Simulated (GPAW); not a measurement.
# Settings that the conductance of disilanedithiol between two Au chains needs, part 3 of 4

Aim: the cheapest settings that leave the conductance of disilanedithiol between two Au chains unchanged.

GPAW 26.7.0; GPAW LCAO, PAW setups; Landauer transmission from Green's functions with principal layers (ASE), zero bias.

So far, transmission at the Fermi level (one spin): step 2 (the reference run) 0.291; step 9 (smearing 0.01 eV) 0.418; step 10 (smearing 0.03 eV) 0.469; step 11 (smearing 0.2 eV) 0.178; step 12 (smearing 0.4 eV) 0.0800. Also open channels of the lead at the Fermi level (one spin): 1 in steps 2, 4, 5, 6 and 11.

## Step 14: K-points along the lead: lead_nz = 2

The lead's own mesh along the current sets its density and potential; where the lead is aligned to the junction's end layer, a rigid shift drops out.

This step: GPAW LCAO, PAW setups; Landauer transmission from Green's functions with principal layers (ASE), zero bias (GPAW 26.7.0).

The input, run.py:

```python
import json
import numpy as np
from ase import Atoms
from ase.transport.calculators import TransportCalculator
from gpaw import GPAW, FermiDirac
from gpaw.lcao.tools import get_lcao_hamiltonian
from scipy.linalg import eigh

# The junction with lead layers at both ends, along the third cell vector
device = Atoms(
    ['Au', 'Au', 'Au', 'Au', 'Au', 'S', 'H', 'Si', 'H', 'H', 'Si', 'H', 'S', 'Au', 'Au', 'Au', 'Au', 'Au'],
    positions=[
        [6.22500, 5.32159, 1.30000],
        [6.22500, 5.32159, 3.90000],
        [6.22500, 5.32159, 6.50000],
        [6.22500, 5.32159, 9.10000],
        [6.22500, 5.32159, 11.70000],
        [7.44306, 5.47448, 13.70386],
        [5.94800, 7.39318, 15.38132],
        [6.58243, 6.06345, 15.58220],
        [5.50429, 5.08760, 15.89606],
        [9.20001, 7.13450, 17.00112],
        [8.14996, 6.11723, 17.27384],
        [8.80097, 4.78962, 17.43468],
        [7.24373, 6.59847, 19.16538],
        [6.22500, 5.32159, 20.85484],
        [6.22500, 5.32159, 23.45484],
        [6.22500, 5.32159, 26.05484],
        [6.22500, 5.32159, 28.65484],
        [6.22500, 5.32159, 31.25484]],
    cell=[[12.45001, 0.0, 0.0], [0.0, 10.64318, 0.0], [0.0, 0.0, 32.55484]],
    pbc=True)

# One principal layer of the lead: the first 3 atoms of the device
lead = Atoms(
    ['Au', 'Au', 'Au'],
    positions=[
        [6.22500, 5.32159, 1.30000],
        [6.22500, 5.32159, 3.90000],
        [6.22500, 5.32159, 6.50000]],
    cell=[[12.45001, 0.0, 0.0], [0.0, 10.64318, 0.0], [0.0, 0.0, 7.8]],
    pbc=True)

settings = dict(mode='lcao', basis='dzp', xc='LDA', h=0.2,
                occupations=FermiDirac(0.1), maxiter=250,
                mixer=dict(beta=0.1, nmaxold=8, weight=100.0),
                convergence=dict(density=0.0001))
energies = np.arange(-2, 2 + 1e-9, 0.05)
eta = 0.0001
n1, n2 = 1, 1
# k and -k transmit alike, so half of the mesh across the current serves
mesh = [(i, j) for i in range(n1) for j in range(n2) if (i, j) <= (-i % n1, -j % n2)]
weights = np.array([1 if (i, j) == (-i % n1, -j % n2) else 2 for i, j in mesh]) / (n1 * n2)

# [... helper functions left out ...]
fermi_lead = ground_state(lead, (1, 1, 2), 'lead.txt')
fermi_device = ground_state(device, (1, 1, 3), 'device.txt')
# [... loop over the mesh left out, but for ...]
        # Shift the lead onto the potential of the device's first layer
        shift = ((H[:, 0, 0] - H0[:, 0, 0]) / S0[0, 0]).real.mean()
# [...]
kT = 8.617333e-5 * 200
bias = [0.1, 0.2, 0.5, 1.0, 1.5, 2.0]
# [... integrals and printing left out ...]
```

On the command line:

```bash
OMP_NUM_THREADS=1 OPENBLAS_NUM_THREADS=2 python run.py
```

Log:

```text
basis functions: device 222, principal layer 45
Fermi level: lead -4.8474 eV, device -5.2374 eV; lead shifted by 0.4382 eV
largest coupling past the next layer 2.28e-07 eV, largest misfit of the first layer 0.216 eV
  E-E_F (eV)   T (one spin)  [channel counts left out]
    -2.000    1.9644e-01
    -1.950    1.3414e-01
    -1.900    8.1615e-02
    -1.850    4.4624e-02
    -1.800    1.8208e-02
    -1.750    5.5118e-03
    -1.700    6.7605e-01
    -1.650    3.6033e-01
    -1.600    3.7390e-01
    -1.550    1.5492e-01
    -1.500    7.1520e-02
    -1.450    5.9758e-02
    -1.400    5.3780e-02
    -1.350    4.9281e-02
    -1.300    4.4795e-02
    -1.250    3.9813e-02
[...]
1.650    2.3015e-02
     1.700    2.2942e-02
     1.750    2.2918e-02
     1.800    2.2941e-02
     1.850    2.3012e-02
     1.900    2.3132e-02
     1.950    2.3302e-02
     2.000    2.3523e-02
conductance at 200 K: 0.29746 G0 a cell; thermopower 24.74 uV/K
current from the zero-bias T(E) at 0.1 V: 2.352 uA
current from the zero-bias T(E) at 0.2 V: 5.1045 uA
current from the zero-bias T(E) at 0.5 V: 17.041 uA
current from the zero-bias T(E) at 1.0 V: 31.802 uA
current from the zero-bias T(E) at 1.5 V: 38.789 uA
current from the zero-bias T(E) at 2.0 V: 50.039 uA
```

Wall time 92 s (2 threads of Arm Neoverse N1, shared host); peak memory 1.5 GiB.

This step gave:

| Quantity | Value |
| --- | --- |
| conductance | 0.2975 G₀ |
| largest coupling past the next principal layer | 2.28e-7 eV |
| largest misfit of the first principal layer | 0.2158 eV |
| shift that aligns the lead | 0.4382 eV |
| transmission at the Fermi level (one spin) | 0.2936 |

One spin. Table of transmission, zone mean by energy, zero at the Fermi level:

```
energy (eV)  transmission, zone mean
     -2.000                    0.196
     -1.800                   0.0182
     -1.700                    0.676
     -1.600                    0.374
     -1.400                   0.0538
     -1.200                   0.0280
     -1.000                    0.590
     -0.900                    0.650
     -0.800                    0.470
     -0.600                    0.280
     -0.400                    0.643
     -0.200                    0.993
      0.000                    0.294
      0.200                    0.127
      0.400                   0.0713
      0.600                   0.0479
      0.800                   0.0363
      1.000                   0.0299
      1.200                   0.0262
      1.400                   0.0242
      1.600                   0.0231
      1.800                   0.0229
      2.000                   0.0235
```

Not self-consistent under bias; the bias window is split evenly. The current through one cell, from the zero-bias transmission by bias:

```
bias (V)  current through one cell, from the zero-bias transmission (μA)
   0.100                                                            2.35
   0.200                                                            5.10
   0.500                                                            17.0
   1.000                                                            31.8
   1.500                                                            38.8
   2.000                                                            50.0
```

The conductance, 0.297 G₀, lies 1.3 % above that of the base run.

## Step 15: K-points along the lead: lead_nz = 4

Edit run.py of step 14 so:

```diff
@@ -55,3 +55,3 @@
 # [... helper functions left out ...]
-fermi_lead = ground_state(lead, (1, 1, 2), 'lead.txt')
+fermi_lead = ground_state(lead, (1, 1, 4), 'lead.txt')
 fermi_device = ground_state(device, (1, 1, 3), 'device.txt')
```

Log:

```text
basis functions: device 222, principal layer 45
Fermi level: lead -5.4708 eV, device -5.2374 eV; lead shifted by -0.0290 eV
largest coupling past the next layer 2.28e-07 eV, largest misfit of the first layer 0.065 eV
  E-E_F (eV)   T (one spin)  channels
    -2.000    2.0154e-01    3.0000
    -1.950    1.2785e-01    3.0000
    -1.900    7.5677e-02    3.0000
    -1.850    4.2544e-02    3.0000
    -1.800    1.7912e-02    3.0000
    -1.750    5.1509e-03    3.0000
    -1.700    6.7442e-01    3.0000
    -1.650    3.7175e-01    3.0000
    -1.600    3.9463e-01    3.0000
    -1.550    1.8900e-01    3.0000
    -1.500    8.2079e-02    3.0000
    -1.450    6.4467e-02    3.0000
    -1.400    5.5218e-02    3.0000
    -1.350    4.8395e-02    3.0000
    -1.300    4.2228e-02    3.0000
    -1.250    3.6509e-02    5.0000
[...]
1.650    2.2643e-02    1.0000
     1.700    2.2605e-02    1.0000
     1.750    2.2621e-02    1.0000
     1.800    2.2692e-02    1.0000
     1.850    2.2816e-02    1.0000
     1.900    2.2993e-02    1.0000
     1.950    2.3226e-02    1.0000
     2.000    2.3513e-02    1.0000
conductance at 200 K: 0.29397 G0 a cell; thermopower 28.06 uV/K
current from the zero-bias T(E) at 0.1 V: 2.3727 uA
current from the zero-bias T(E) at 0.2 V: 5.5772 uA
current from the zero-bias T(E) at 0.5 V: 18.16 uA
current from the zero-bias T(E) at 1.0 V: 32.561 uA
current from the zero-bias T(E) at 1.5 V: 39.745 uA
current from the zero-bias T(E) at 2.0 V: 50.876 uA
```

The job ended after 93 s (2 threads; peak memory 1.5 GiB).

Numbers from this step:

| Quantity | Value |
| --- | --- |
| conductance | 0.2940 G₀ |
| largest misfit of the first principal layer | 0.06536 eV |
| shift that aligns the lead | -0.02897 eV |
| transmission at the Fermi level (one spin) | 0.2906 |

One spin. Transmission, zone mean against energy, zero at the Fermi level:

```
energy (eV)  transmission, zone mean
     -2.000                    0.202
     -1.800                   0.0179
     -1.700                    0.674
     -1.600                    0.395
     -1.400                   0.0552
     -1.200                   0.0249
     -1.000                    0.567
     -0.900                    0.630
     -0.800                    0.459
     -0.600                    0.293
     -0.400                    0.594
     -0.200                    0.999
      0.000                    0.291
      0.200                    0.127
      0.400                   0.0715
      0.600                   0.0482
      0.800                   0.0364
      1.000                   0.0297
      1.200                   0.0259
      1.400                   0.0237
      1.600                   0.0227
      1.800                   0.0227
      2.000                   0.0235
```

Crossings of the lead's bands, unfolded to its shortest repeat. The open channels, zone mean by energy, zero at the Fermi level:

energy (eV), open channels, zone mean and a bar from the least value:
```
    -2.00       3.00 ############
    -1.85       3.00 ############
    -1.70       3.00 ############
    -1.60       3.00 ############
    -1.45       3.00 ############
    -1.30       3.00 ############
    -1.15       6.00 ##############################
    -1.05       6.00 ##############################
    -0.90       6.00 ##############################
    -0.75       4.00 ##################
    -0.60       4.00 ##################
    -0.50       4.00 ##################
    -0.35       4.00 ##################
    -0.20       3.00 ############
    -0.05       1.00 
     0.00       1.00 
     0.05       1.00 
     0.20       1.00 
     0.35       1.00 
     0.50       1.00 
     0.60       1.00 
     0.75       1.00 
     0.90       1.00 
     1.05       1.00 
     1.15       1.00 
     1.30       1.00 
     1.45       1.00 
     1.60       1.00 
     1.70       1.00 
     1.85       1.00 
     2.00       1.00
```

Not self-consistent under bias; the bias window is split evenly. Current through one cell, from the zero-bias transmission against bias:

```
bias (V)  current through one cell, from the zero-bias transmission (μA)
   0.100                                                            2.37
   0.200                                                            5.58
   0.500                                                            18.2
   1.000                                                            32.6
   1.500                                                            39.7
   2.000                                                            50.9
```

The conductance equals that of the base run to 0.2 %.

## Step 16: Varying the k-points along the lead: lead_nz = 8

Edit run.py of step 15 so:

```diff
@@ -55,3 +55,3 @@
 # [... helper functions left out ...]
-fermi_lead = ground_state(lead, (1, 1, 4), 'lead.txt')
+fermi_lead = ground_state(lead, (1, 1, 8), 'lead.txt')
 fermi_device = ground_state(device, (1, 1, 3), 'device.txt')
```

Log:

```text
basis functions: device 222, principal layer 45
Fermi level: lead -5.4494 eV, device -5.2374 eV; lead shifted by -0.0175 eV
largest coupling past the next layer 2.28e-07 eV, largest misfit of the first layer 0.068 eV
  E-E_F (eV)   T (one spin)  channels
    -2.000    2.0104e-01    3.0000
    -1.950    1.2789e-01    3.0000
    -1.900    7.5803e-02    3.0000
[...]
1.950    2.3299e-02    1.0000
     2.000    2.3577e-02    1.0000
conductance at 200 K: 0.29375 G0 a cell; thermopower 27.93 uV/K
current from the zero-bias T(E) at 0.1 V: 2.3705 uA
current from the zero-bias T(E) at 0.2 V: 5.573 uA
current from the zero-bias T(E) at 0.5 V: 18.187 uA
current from the zero-bias T(E) at 1.0 V: 32.602 uA
current from the zero-bias T(E) at 1.5 V: 39.786 uA
current from the zero-bias T(E) at 2.0 V: 50.864 uA
```

Wall time 99 s (2 threads); peak memory 1.5 GiB.

One spin. Transmission, zone mean against energy, zero at the Fermi level:

energy (eV), transmission, zone mean and a bar:
```
    -2.00       0.20 ######
    -1.90       0.08 ##
    -1.80       0.02 
    -1.70       0.67 ####################
    -1.55       0.19 #####
    -1.45       0.06 #
    -1.35       0.05 #
    -1.25       0.04 #
    -1.15       0.13 ###
    -1.05       0.46 ##############
    -0.90       0.63 ###################
    -0.80       0.45 #############
    -0.70       0.32 #########
    -0.60       0.29 ########
    -0.50       0.38 ###########
    -0.40       0.59 ##################
    -0.25       0.95 ############################
    -0.20       1.00 ##############################
    -0.15       0.94 ############################
    -0.05       0.33 ##########
     0.00       0.29 ########
     0.05       0.23 #######
     0.15       0.15 ####
     0.25       0.11 ###
     0.40       0.07 ##
     0.50       0.06 #
     0.60       0.05 #
     0.70       0.04 #
     0.80       0.04 #
     0.90       0.03 
     1.05       0.03 
     1.15       0.03 
     1.25       0.03 
     1.35       0.02 
     1.45       0.02 
     1.55       0.02 
     1.70       0.02 
     1.80       0.02 
     1.90       0.02 
     2.00       0.02
```

The conductance equals that of the base run to 0.2 %.

## Step 17: K-points along the lead: lead_nz = 30

Edit run.py of step 16 so:

```diff
@@ -55,3 +55,3 @@
 # [... helper functions left out ...]
-fermi_lead = ground_state(lead, (1, 1, 8), 'lead.txt')
+fermi_lead = ground_state(lead, (1, 1, 30), 'lead.txt')
 fermi_device = ground_state(device, (1, 1, 3), 'device.txt')
```

Log:

```text
basis functions: device 222, principal layer 45
Fermi level: lead -5.4490 eV, device -5.2374 eV; lead shifted by -0.0170 eV
largest coupling past the next layer 2.28e-07 eV, largest misfit of the first layer 0.066 eV
  E-E_F (eV)   T (one spin)  channels
    -2.000    2.0107e-01    3.0000
    -1.950    1.2792e-01    3.0000
    -1.900    7.5827e-02    3.0000
[...]
1.950    2.3290e-02    1.0000
     2.000    2.3570e-02    1.0000
conductance at 200 K: 0.29377 G0 a cell; thermopower 27.91 uV/K
current from the zero-bias T(E) at 0.1 V: 2.3704 uA
current from the zero-bias T(E) at 0.2 V: 5.5713 uA
current from the zero-bias T(E) at 0.5 V: 18.177 uA
current from the zero-bias T(E) at 1.0 V: 32.592 uA
current from the zero-bias T(E) at 1.5 V: 39.775 uA
current from the zero-bias T(E) at 2.0 V: 50.876 uA
```

The job ended after 95 s (2 threads; peak memory 1.5 GiB).

One spin. Transmission, zone mean against energy, zero at the Fermi level:

```
energy (eV)  transmission, zone mean
      -2.00                    0.201
      -1.90                   0.0758
      -1.80                   0.0179
      -1.70                    0.675
      -1.55                    0.188
      -1.45                   0.0643
      -1.35                   0.0485
      -1.25                   0.0366
      -1.15                    0.127
      -1.05                    0.460
      -0.90                    0.629
      -0.80                    0.453
      -0.70                    0.316
      -0.60                    0.293
      -0.50                    0.376
      -0.40                    0.596
      -0.25                    0.947
      -0.20                     1.00
      -0.15                    0.941
      -0.05                    0.330
       0.00                    0.291
       0.05                    0.232
       0.15                    0.152
       0.25                    0.108
       0.40                   0.0714
       0.50                   0.0576
       0.60                   0.0481
       0.70                   0.0412
       0.80                   0.0363
       0.90                   0.0326
       1.05                   0.0286
       1.15                   0.0267
       1.25                   0.0253
       1.35                   0.0242
       1.45                   0.0235
       1.55                   0.0230
       1.70                   0.0227
       1.80                   0.0228
       1.90                   0.0231
       2.00                   0.0236
```

The conductance equals that of the base run to 0.2 %.

## Step 18: Convergence in the k-points along the lead

The runs and the base run on one axis.

This step: convergence of the conductance (GPAW 26.7.0).

Table of conductance by k-points along the lead:

```
k-points along the lead  conductance (G₀)
                    2.0             0.297
                    4.0             0.294
                    8.0             0.294
                   15.0             0.294
                   30.0             0.294
```

(Part 3 of 4 ends here.)

[Logs are printed without paths, hosts, clocks, repeated set-up lines and the standing remarks that a program may print on its own settings, such as how far it seeks lower states.]

[Hosts, paths, dates, database ids (printed as entryN), source tags and the programs' standing remarks are cut or masked in the printed files.]
